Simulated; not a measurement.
# The alpha-Ga2S3 ferroelectric layer bilayer (AB) between two gates, part 2 of 2

Aim: screening and gap of the neutral alpha-Ga2S3 ferroelectric layer bilayer (AB) between oppositely charged gates.

Plane-wave DFT, PBE-D3(BJ), built-in PAW.

So far, gap along the path (eV): step 3 (gated layer, displacement field 0, start network) 0.413; step 4 (displacement field 0.543 V/nm) 0.340; step 5 (displacement field 1.09 V/nm) 0.279; step 6 (displacement field 2.17 V/nm) 0.185; step 7 (displacement field 4.34 V/nm) 0.0676.

### 8. The series together

This step: plane-wave DFT, PBE-D3(BJ), built-in PAW; response to a displacement field between two gates.

The potential behind each gate is read from every run and counted from the uncharged case.

This step gave:

- electrostatic distance between the gates: 10.83 Å
- geometric distance between the gates: 26.95 Å

Electron's potential behind the upper gate less behind the lower, less the value without field. The step of the electron's potential energy between the gates by displacement field D/eps0:

| displacement field D/eps0 (V/nm) | step of the electron's potential energy between the gates (eV) |
| --- | --- |
| 0.00 | 0 |
| 0.54 | 0.622 |
| 1.09 | 1.23 |
| 2.17 | 2.42 |
| 4.34 | 4.72 |

The smaller of the gaps on the path and on the k-mesh, counted as 0 under 0.03 eV. Table of gap by displacement field D/eps0:

| displacement field D/eps0 (V/nm) | gap (eV) |
| --- | --- |
| 0.00 | 0.413 |
| 0.54 | 0.340 |
| 1.09 | 0.279 |
| 2.17 | 0.185 |
| 4.34 | 0.0676 |

By hand: 4.34 V/nm over the 26.95 Å between the sheets would give 11.71 V in vacuum; the run has 4.72 V, as over 10.86 Å.

### 9. A changed input

This step: plane-wave DFT, PBE-D3(BJ), built-in PAW.

A run with a changed input: it repeats the earlier run at 0.543 V/nm with scf.mixing.preconditioner to none, scf.lower_state_search to off and kpoints.mp_grid.grid from [24, 24, 1] to [36, 36, 1].

Input file input.yaml:

```yaml
crystal:
  lattice:
    - [3.6043775094, 0.0, 0.0]
    - [-1.8021887547, 3.121482488, 0.0]
    - [0.0, 0.0, 60.3544251869]
  atoms:
    - { symbol: S, position: [0.0, 0.0, 0.3761116095] }
    - { symbol: Ga, position: [0.3333333333, 0.6666666667, 0.3936864824] }
    - { symbol: S, position: [0.3333333333, 0.6666666667, 0.4301855318] }
    - { symbol: Ga, position: [0.6666666667, 0.3333333333, 0.4555741501] }
    - { symbol: S, position: [0.0, 0.0, 0.4745145481] }
    - { symbol: S, position: [0.6666666667, 0.3333333333, 0.5255069156] }
    - { symbol: Ga, position: [0.0, 0.0, 0.5429822709] }
    - { symbol: S, position: [0.0, 0.0, 0.5794742292] }
    - { symbol: Ga, position: [0.3333333333, 0.6666666667, 0.6048827394] }
    - { symbol: S, position: [0.6666666667, 0.3333333333, 0.6238883905] }
  periodic: [true, true, false]
  symmetry: { detect: true }
kpoints:
  mp_grid: { grid: [36, 36, 1] }
  band_path:
    path: [[0, 0, 0], [0.5, 0, 0], [0.33333333, 0.33333333, 0], [0, 0, 0]]
    npoints: 16
hamiltonian:
  xc: pbe
  dispersion: d3bj
scf:
  occupations: { method: fermi_dirac, width: 0.05 }
  convergence: { dr2_threshold: 1.0e-10 }
  mixing: { preconditioner: none }
  lower_state_search: "off"
output:
  forces: true
  eigenvalues: true
  write_potential: true
  write_density: true
  volumetric_format: npy
external_charges:
  - { charge: 0, barrier: 10, axis: 3, height: 42.154, sigma: 0.25 }
  - { charge: -0.003375, axis: 3, height: 43.654, sigma: 0.5 }
  - { charge: 0, barrier: 10, axis: 3, height: 18.2, sigma: 0.25 }
  - { charge: 0.003375, axis: 3, height: 16.7, sigma: 0.5 }
```

Started as:

```
$ dft run input.yaml --threads 4 --pin off --max-ram 6144MiB --backend cpu --events-out ev --progress --plain --runs-dir out
```

Wall time 4.1 min (4 threads of Intel Xeon Platinum 8488C (Sapphire Rapids), shared host); peak memory 3.2 GiB.

This step gave:

- energy at zero smearing: -20553.0646 eV
- gap along the path: 0.3402 eV
- smallest direct gap along the path: 0.5376 eV
- gap, the smaller of path and mesh: 0.3402 eV
- potential beyond the upper barrier and gate, less the barrier, from the Fermi level: 6.874 eV

Electronic bands along the path, in eV, zero at the Fermi level of the run, which the smearing sets inside the gap:

| point | band 41 | band 42 | band 43 | band 44 | band 45 | band 46 | band 47 | band 48 |
| --- | --- | --- | --- | --- | --- | --- | --- | --- |
| Γ | -0.51 | -0.51 | -0.40 | -0.40 | 0.14 | 1.37 | 1.83 | 2.82 |
| halfway | -1.73 | -1.65 | -1.07 | -0.27 | 0.87 | 1.51 | 2.29 | 2.45 |
| M | -2.29 | -1.93 | -1.03 | -0.48 | 0.17 | 0.56 | 1.54 | 1.75 |
| halfway | -2.59 | -2.12 | -1.53 | -0.66 | 0.83 | 1.28 | 2.28 | 2.46 |
| K | -2.70 | -2.24 | -1.98 | -0.61 | 0.90 | 1.61 | 2.31 | 3.09 |
| halfway | -2.07 | -1.34 | -1.07 | -0.77 | 1.32 | 1.90 | 2.75 | 2.80 |
| Γ | -0.51 | -0.51 | -0.40 | -0.40 | 0.14 | 1.37 | 1.83 | 2.82 |

| quantity | this run | earlier run | difference |
| --- | --- | --- | --- |
| gap along the path (eV) | 0.3402 | 0.3404 | -1.5e-4 |
| smallest direct gap along the path (eV) | 0.5376 | 0.5378 | -1.6e-4 |
| potential beyond the upper barrier and gate, less the barrier, from the Fermi level (eV) | 6.874 | 6.874 | -2.9e-5 |

Nothing in the table moves by 0.01 in its unit. The run took 32 SCF cycles against 23.

The path shows an indirect gap of 0.34 eV (valence top between Γ and M, conduction bottom at Γ). The least direct gap is 0.54 eV.

### 10. The same run with other settings

An input spoilt on purpose, to show how the run answers: it repeats the earlier run at 0.543 V/nm with scf.n_extra_bands to 0 and scf.occupations from method: fermi_dirac, width: 0.05 to method: fermi_dirac, width: 0.3, and scf.max_iter set to 75.

Changes to input.yaml since step 9:

```diff
@@ -19,3 +19,3 @@
 kpoints:
-  mp_grid: { grid: [36, 36, 1] }
+  mp_grid: { grid: [24, 24, 1] }
   band_path:
@@ -27,6 +27,6 @@
 scf:
-  occupations: { method: fermi_dirac, width: 0.05 }
+  occupations: { method: fermi_dirac, width: 0.3 }
   convergence: { dr2_threshold: 1.0e-10 }
-  mixing: { preconditioner: none }
-  lower_state_search: "off"
+  n_extra_bands: 0
+  max_iter: 75
 output:
```

Elapsed: 0.05 s, on 4 threads; peak memory 0.1 GiB.

The input was rejected at the start.

The program's message: “Error: inconsistent input (scf.n_extra_bands, scf.occupations.method): n_bands = 44 leaves no empty band above the 44 bands per channel that the deck's 88 electrons occupy, and the occupations search …”

The fault put into the input: too few bands.

### 11. Summary of results

- gap with uncharged gates: 0.413 eV
- electrostatic distance between the gates: 10.8 Å
- geometric distance between the gates: 27.0 Å
- gap at 4.34 V/nm: 0.0676 eV

**Reading.** The gap goes from 0.41 to 0.07 eV at 4.3 V/nm. The layers screen the field: the voltage is that of a vacuum gap 16.1 Å narrower than the real distance. The gates are charged sheets behind model barriers, not atoms. Gaps are the smaller of those on the path and on the mesh; band edges between these points would make them smaller still. Spin-orbit coupling is left out.

[Logs are printed without paths, hosts, clocks, repeated set-up lines and the standing remarks that a program may print on its own settings, such as how far it seeks lower states.]

[Hosts, paths, dates, database ids (printed as entryN), source tags and the programs' standing remarks are cut or masked in the printed files.]

[Maps of the electrostatic potential energy from the program leave out the sawtooth potential of an applied field or a dipole correction, so their vacuum need not be flat; planar profiles and work functions include it.]
